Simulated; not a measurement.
# Electron–phonon scattering in VSe2 (P-3m1), part 4 of 5

Aim: how strongly do electrons couple to phonons in VSe2 (P-3m1), and what resistivity does that give?

DFT PBEsol, scalar-relativistic, plane waves, PAW; PAW set soft_1.

So far, coupling constant λ: step 5 (resistivity: q 2×2×1, k 6×6×3, scattering 8×8×8) 0.620; step 6 (k-mesh 9×9×4, scattering mesh 12×12×8, q mesh 3×3×1) 1.31. Also log mean phonon energy ħω_log (meV): step 5 20.4; step 6 9.35. The relaxed cell has a = 3.274, c = 6.149 Å (conventional setting).

## 7. Resistivity: cutoff 250 eV

Input file input.yaml:

```yaml
crystal:
  lattice:
    - [3.2741976385, 0.0, 0.0]
    - [-1.6370988193, 2.835538332, 0.0]
    - [0.0, 0.0, 6.1494211305]
  atoms:
    - { symbol: V, position: [0.0, 0.0, 0.0] }
    - { symbol: Se, position: [0.3333333333, 0.6666666667, 0.2554251729] }
    - { symbol: Se, position: [0.6666666667, 0.3333333333, 0.7445748271] }
kpoints:
  mp_grid: { grid: [6, 6, 3] }
hamiltonian:
  xc: pbesol
  pseudopotentials: { kind: paw, paw: { folder: soft_1 }, xc_functional: pbe }
scf:
  occupations: { method: methfessel_paxton, width: 0.2 }
output:
  eigenvalues: true
basis:
  ecutwfc: 250.0
phonons:
  method: dfpt
  qmesh: [2, 2, 1]
  temperatures: { t_max: 1000, t_step: 50 }
  qpath:
    path:
      - [[0.0, 0.0, 0.0], [0.5, 0.0, 0.0], [0.33333333, 0.33333333, 0.0], [0.0, 0.0, 0.0], [0.0, 0.0, 0.5], [0.5, 0.0, 0.5], [0.33333333, 0.33333333, 0.5], [0.0, 0.0, 0.5]]
      - [[0.5, 0.0, 0.5], [0.5, 0.0, 0.0]]
      - [[0.33333333, 0.33333333, 0.5], [0.33333333, 0.33333333, 0.0]]
    npoints: 10
  electrical_resistivity:
    mesh: [8, 8, 8]
    temperatures: [20.0, 50.0, 77.0, 100.0, 150.0, 200.0, 300.0, 400.0, 600.0, 800.0]
  electron_occupations: "off"
```

Started as:

```bash
dft run input.yaml --threads 4 --pin off --max-ram 12288MiB --backend cpu --events-out ev --progress --plain --runs-dir out
```

Numbers of over 12 decimals in the logs are rounded to 6 here.

The log of the run:

```text
Warning: basis.ecutwfc = 250 eV is below the records' recommended 420 eV, and the density's cutoff is lower with it unless basis.ecutrho_ratio is high enough to keep the records' density cutoff: compare with a run at a higher cutoff
[...]
Crystal: 3 atoms, lattice volume = 57.092 Å³
Basis set: ecut = 250 eV, 513 PW (Γ), exchange–correlation on 36×36×64 points (8 copies of the dense FFT grid, shifted against one another)
Bands: 27, of which v1, the nominal top of the filled ones, is band 23 counted from 1 (22 counted from 0)
Symmetry: 12 space group operations
k-points: 17 of 108
[...]
SCF iter   1: F=—  HF=-13742.365310 eV  |F-HF|=—  |Δ(HF+E_count)|=         —  Δρ=2.97e-1  dr2=1.17e2  ethr=3.10e-3  ⟨swp⟩=4.6  Hψ=1572  notcnv=0
[...]
SCF iter  11: F=-13734.095477 eV  HF=-13734.095477 eV  |F-HF|=5.46e-12  |Δ(HF+E_count)|=  3.82e-11  S|Δr|=    0.00e0  Δρ=9.17e-8  dr2=6.82e-12  ethr=1.00e-12  ⟨swp⟩=5.0  Hψ=1803  notcnv=0
SCF 1 converged in 11 iterations: F = -13734.095477 eV  dr2 = 6.82e-12
[...]
SCF iter   1: F=—  HF=-13742.365310 eV  |F-HF|=—  |Δ(HF+E_count)|=         —  Δρ=2.97e-1  dr2=1.17e2  ethr=3.10e-3  ⟨swp⟩=4.6  Hψ=1572  notcnv=0
[...]
SCF iter  11: F=-13734.095477 eV  HF=-13734.095477 eV  |F-HF|=3.64e-12  |Δ(HF+E_count)|=  3.82e-11  S|Δr|=    0.00e0  Δρ=9.08e-8  dr2=6.81e-12  ethr=1.00e-12  ⟨swp⟩=2.2  Hψ=916  notcnv=0
SCF 2 converged in 11 iterations: F = -13734.095477 eV  dr2 = 6.81e-12
[...]
SCF converged after 11 iterations
[...]
Free energy (F): -13734.095477 eV
[...]
Internal energy: -13734.084555 eV  (E = F + TS)
E sigma→0 (E₀):  -13734.092746 eV
Entropy (-TS):   -0.010921 eV (-3.640 meV/atom)
Fermi energy:    11.118372 eV
[...]
--- Band table (eV; the first three rows and the last of 17) ---
  k-point 0: bands = [... 19 lower, 10.5752, 10.7699, 11.0213, 11.0213, 12.1707, 12.1707, 14.4950, 14.4950]
  k-point 1: bands = [... 19 lower, 8.7849, 11.0366, 11.0366, 11.5852, 12.0310, 12.0310, 14.7310, 14.7310]
  k-point 2: bands = [... 19 lower, 9.2702, 10.3960, 10.5768, 10.7515, 11.8316, 12.3542, 13.7739, 14.3789]
  k-point 16: bands = [... 19 lower, 7.4183, 8.2959, 8.2959, 11.8056, 11.8056, 11.9900, 13.9591, 13.9591]
[...]
ASR residual: 5.327e-5 → 0.000e0 eV/Å²; symmetrization residual: 4.662e-7 eV/Å²
  ASR residual per site (eV/Å²): 5.33e-5 5.86e-6 5.86e-6
  Γ frequencies (cm⁻¹): 0.00 0.00 0.00 150.15 150.15 209.54 209.54 222.10 372.56
--- Phonons (arbitrary-q DFPT): 2 irreducible q on the 2×2×1 mesh ---
[...]
interpolated dispersion: 93 rows × 9 modes
[...]
--- Electrical resistivity: potentials and phonons of a 2×2×1 supercell ---
[...]
at the Fermi level of each mesh (of a tensor a third of its trace):
[...]
8×8×8                     1.2042              3.4609    0.7846    1.0624          18.022
          4×4×4                     0.6178              2.3551    0.3476    0.3583          18.078
  resistivity on the deck's mesh, µΩ·cm:
[...]
20.00     3.3468e-2              no     2.4194e-2     2.4194e-2     5.2017e-2       9.1948e-2         3.8809e-2
     50.00      3.5239e0              no      2.9116e0      2.9116e0      4.7486e0        5.6011e0          3.4106e0
     77.00      1.2419e1              no      1.0702e1      1.0702e1      1.5851e1        1.5815e1          1.1346e1
    100.00      2.1717e1              no      1.8843e1      1.8843e1      2.7466e1        2.5648e1          1.9492e1
    150.00      4.2640e1              no      3.6817e1      3.6817e1      5.4286e1        4.7532e1          3.7822e1
    200.00      6.3208e1              no      5.4224e1      5.4224e1      8.1177e1        6.9280e1          5.5912e1
    300.00      1.0352e2              no      8.8018e1      8.8018e1      1.3451e2        1.1233e2          9.1540e1
    400.00      1.4319e2              no      1.2091e2      1.2091e2      1.8777e2        1.5508e2          1.2673e2
    600.00      2.2123e2              no      1.8435e2      1.8435e2      2.9500e2        2.4021e2          1.9596e2
    800.00      2.9782e2              no      2.4487e2      2.4487e2      4.0373e2        3.2536e2          2.6380e2
[...]
vibrations of 4 cells: unjudged by the run; compare a larger repeat
[...]
```

Wall time 38 s (4 threads of Arm Neoverse V2, shared host); peak memory 0.5 GiB; 2.3 min of CPU time.

This step gave:

| Quantity | Value |
| --- | --- |
| zero point energy | 0.09897 eV/cell |
| highest frequency, solved or plainly interpolated | 378 cm⁻¹ |
| Debye temperature (second moment) | 350 K |
| resistivity at 300 K | 103.5 μΩ cm, mean of the axes |
| coupling constant λ | 0.7846 |
| density of states at the Fermi level | 1.204 states/eV a spin and cell |
| log mean phonon energy ħω_log | 18.02 meV |
| transport coupling constant λ_tr | 1.2, 1.2, 0.7863 (xx, yy, zz) |
| Drude plasma energy | 3.836, 3.836, 2.55 eV (xx, yy, zz) |
| resistivity times mean free path | 12.2, 12.2, 22.98 × 10⁻¹⁶ Ω m² (xx, yy, zz) |
| second-moment phonon energy ħω₂ | 20.12 meV, from the broadened α²F curve |

The Eliashberg function α²F has structure finer than the step of the table below, so its rows give means over 1 meV, whole bins alone (the curve runs from 0.183 to 46.7 meV). Peaks (meV: height): α²F 13.7: 1.03, 14.8: 1.52, 21.4: 0.928, 24.4: 0.651, 29.8: 0.794, 35.0: 0.183; α²F tr 13.7: 1.26, 14.8: 1.96, 21.4: 1.29, 24.4: 0.907, 29.8: 1.20.

Eliashberg function α²F against phonon energy; means over each step:

```
phonon energy (meV)      α²F   α²F tr
                  3   1.2e-4   5.7e-5
                  4   5.0e-4   1.6e-4
                  5  0.00131   5.5e-4
                  6  0.00265  0.00143
                  7  0.00482  0.00338
                  8  0.00844  0.00772
                  9   0.0154   0.0174
                 10   0.0291   0.0381
                 11   0.0532   0.0775
                 12    0.108    0.167
                 13    0.386    0.525
                 14    0.744    0.988
                 15     1.18     1.62
                 16    0.545    0.789
                 17    0.290    0.329
                 18   0.0828   0.0901
                 19    0.127    0.144
                 20    0.156    0.186
                 21    0.436    0.607
                 22    0.355    0.490
                 23    0.239    0.388
                 24    0.403    0.562
                 25    0.409    0.544
                 26    0.151    0.162
                 27   0.0714   0.0640
                 28   0.0835    0.100
                 29    0.388    0.609
                 30    0.438    0.664
                 31  0.00282  0.00495
                 32   0.0119   0.0107
                 33   0.0449   0.0432
                 34   0.0792   0.0879
                 35    0.149    0.184
                 36    0.104    0.128
                 37   0.0621   0.0782
                 38   0.0431   0.0558
                 39   0.0373   0.0489
                 40   0.0332   0.0441
                 41   0.0301   0.0406
                 42   0.0291   0.0402
                 43   0.0282   0.0396
                 44   0.0270   0.0382
                 45   0.0316   0.0450
                 46   0.0205   0.0266
```

Resistivity, by row:

```
T (K)  ρ_xx (μΩ cm)     ρ_yy     ρ_zz  ρ by Ziman's lowest order, mean  ρ by relaxation times, mean  within 2 % of the coarser mesh
   20       0.02419  0.02419  0.05202                          0.09195                      0.03881                              no
   50         2.912    2.912    4.749                            5.601                        3.411                              no
   77          10.7     10.7    15.85                            15.82                        11.35                              no
  100         18.84    18.84    27.47                            25.65                        19.49                              no
  150         36.82    36.82    54.29                            47.53                        37.82                              no
  200         54.22    54.22    81.18                            69.28                        55.91                              no
  300         88.02    88.02    134.5                            112.3                        91.54                              no
  400         120.9    120.9    187.8                            155.1                        126.7                              no
  600         184.3    184.3      295                            240.2                          196                              no
  800         244.9    244.9    403.7                            325.4                        263.8                              no
```

By its own test the run is not converged in the mesh. λ = 0.785 and 104 μΩ cm at 300 K, against 0.620 and 85.7 in the run with q 2×2×1, k 6×6×3, scattering 8×8×8 (+26.5 % and +20.8 %). The run's own test puts 77 % between its two finest meshes on the component of the resistivity at 300 K that moves most, more than that change; on the next coarser mesh the mean ρ changes by +19.5 % between the two runs, against +20.8 % on the finest. By the run's own test λ moves by 56 % between its two finest scattering meshes. A setting like this serves as a test and not for results.

## 8. Electron–phonon run: q 3×3×2, k 9×9×4, scattering 18×18×8

The next rung changes the q mesh, which sets the reach of the force constants and couplings; the scattering mesh, which samples the Fermi surface.

input.yaml, as its differences from that of step 7:

```diff
@@ -10,3 +10,3 @@
 kpoints:
-  mp_grid: { grid: [6, 6, 3] }
+  mp_grid: { grid: [9, 9, 4] }
 hamiltonian:
@@ -18,7 +18,5 @@
   eigenvalues: true
-basis:
-  ecutwfc: 250.0
 phonons:
   method: dfpt
-  qmesh: [2, 2, 1]
+  qmesh: [3, 3, 2]
   temperatures: { t_max: 1000, t_step: 50 }
@@ -31,4 +29,4 @@
   electrical_resistivity:
-    mesh: [8, 8, 8]
+    mesh: [18, 18, 8]
     temperatures: [20.0, 50.0, 77.0, 100.0, 150.0, 200.0, 300.0, 400.0, 600.0, 800.0]
-  electron_occupations: "off"
+  superconductivity: { mesh: [18, 18, 8] }
```

The log of the run:

```text
[...]
Crystal: 3 atoms, lattice volume = 57.092 Å³
Basis set: ecut = 420 eV, 1149 PW (Γ), exchange–correlation on 48×48×90 points (8 copies of the dense FFT grid, shifted against one another)
Bands: 27, of which v1, the nominal top of the filled ones, is band 23 counted from 1 (22 counted from 0)
Symmetry: 12 space group operations
k-points: 43 of 324
[...]
0.20      6.063         6.383         5.468         5.506         6.816         6.827          6.815
[...]
converged in the mesh: between neighbouring meshes, the two finest first, λ moves by 0.13 % and the anisotropic transition temperature over the full bandwidth at μ* = 0.13 by 1.49 %; converged means that the two finest part by at most 2.00 % and 5.00 %
  vibrations of 18 cells: unjudged by the run; compare a larger repeat
[...]
[key lines of the parts left out:]
SCF converged after 15 iterations
Free energy (F): -13735.900964 eV
Fermi energy:    11.131738 eV
```

It took 8.7 min on 4 threads; peak memory 2.9 GiB.

Numbers from this step:

```yaml
zero_point_energy: 0.09498 eV/cell
highest_frequency_solved_or_plainly_interpolated: 366.6 cm⁻¹
debye_temperature_second_moment: 345 K
resistivity_at_300_k: 141 μΩ cm, mean of the axes
coupling_constant_lambda: 1.07
density_of_states_at_the_fermi_level: 1.19 states/eV a spin and cell
log_mean_phonon_energy_omega_log: 11.62 meV
transport_coupling_constant_lambda_tr: 1.706, 1.706, 1.074 (xx, yy, zz)
drude_plasma_energy: 3.988, 3.988, 2.356 eV (xx, yy, zz)
resistivity_times_mean_free_path: 11.28, 11.28, 26.52 × 10⁻¹⁶ Ω m² (xx, yy, zz)
second_moment_phonon_energy_omega: 15.93 meV
```

Solved on the 3×3×2 mesh alone; all other wavevectors are interpolated. The phonon branches at the labelled points (cm⁻¹):

```
    point  branch 1  branch 2  branch 3  branch 4  branch 5  branch 6  branch 7  branch 8  branch 9
        Γ         0         0         0       148       148       219       227       227       367
  halfway        59        66        75       150       177       185       187       242       325
        M        21       121       128       156       162       186       215       235       296
  halfway        82       120       127       170       175       202       221       239       282
        K       118       118       122       186       186       200       250       250       252
  halfway        63        83        87       157       174       186       191       244       312
        Γ         0         0         0       148       148       219       227       227       367
  halfway        19        19        25       146       146       215       223       223       362
        A        27        27        36       145       145       211       219       219       357
  halfway        65        70        72       152       183       187       187       240       326
        L        72       114       114       157       164       187       217       234       300
  halfway        90       114       120       170       172       196       222       237       282
        H       110       110       127       179       179       198       243       243       250
  halfway        71        76        83       158       180       188       195       242       315
        A        27        27        36       145       145       211       219       219       357
jump to L        72       114       114       157       164       187       217       234       300
  halfway        55       115       122       156       164       187       216       235       298
        M        21       121       128       156       162       186       215       235       296
jump to H       110       110       127       179       179       198       243       243       250
  halfway       114       114       125       182       182       199       247       247       251
        K       118       118       122       186       186       200       250       250       252
```

The phonon branches as a text plot (rows in cm⁻¹):

```
    359 |**                  *******                    **
    344 |  **               *       ***               **
    328 |                  *           *             *
    313 |    *            *             *           *
    298 |     *****      *               ****      *      ***
    283 |          *    *                    *    *
    267 |           *  *                      *  *
    252 |            *****                     ****          ****
    237 |************ *   *****     *************  *****  ****
    221 |**      ***   *     *******      ****   *      *****
    206 |***  ***  *******  * *   ****  **    * ****  ****    ***
    191 |  ********  **  *****      ********** *   *****  **** **
    176 |   ****   ** ******          ****   **********      **
    160 | **    ***      *****      **  *****      *** *  ***
    145 |*******            ************              ****
    130 |       *****                         ***           *****
    115 |      **********                 ********        *******
     99 |     *     *  ***              **    * ***
     84 |    *     *     **                 **     **
     69 |   *             ***         ******        ***   *
     53 |  ****   *        **       ***              ***   *
     38 | **   *            **    ****                 ***  *
     23 |**     **           ** ****                    **
      8 |*                    ***
         Γ       M   K         Γ   A       L    H       A|L M|H K
```

The self-energy step met imaginary modes, so this run fell back to plain Fourier phonons and is not comparable with runs that kept it. By its own test the run is not converged in the mesh. λ = 1.07 and 141 μΩ cm at 300 K, against 1.31 and 152 in the run with q 3×3×1, k 9×9×4, scattering 12×12×8 (-18.3 % and -7.5 %). The run's own test puts 11 % between its two finest meshes on the component of the resistivity at 300 K that moves most, more than that change.

[end of part 4 of 5]

[Logs are printed without paths, hosts, clocks, repeated set-up lines and the standing remarks that a program may print on its own settings, such as how far it seeks lower states.]

[Hosts, paths, dates, database ids (printed as entryN), source tags and the programs' standing remarks are cut or masked in the printed files.]
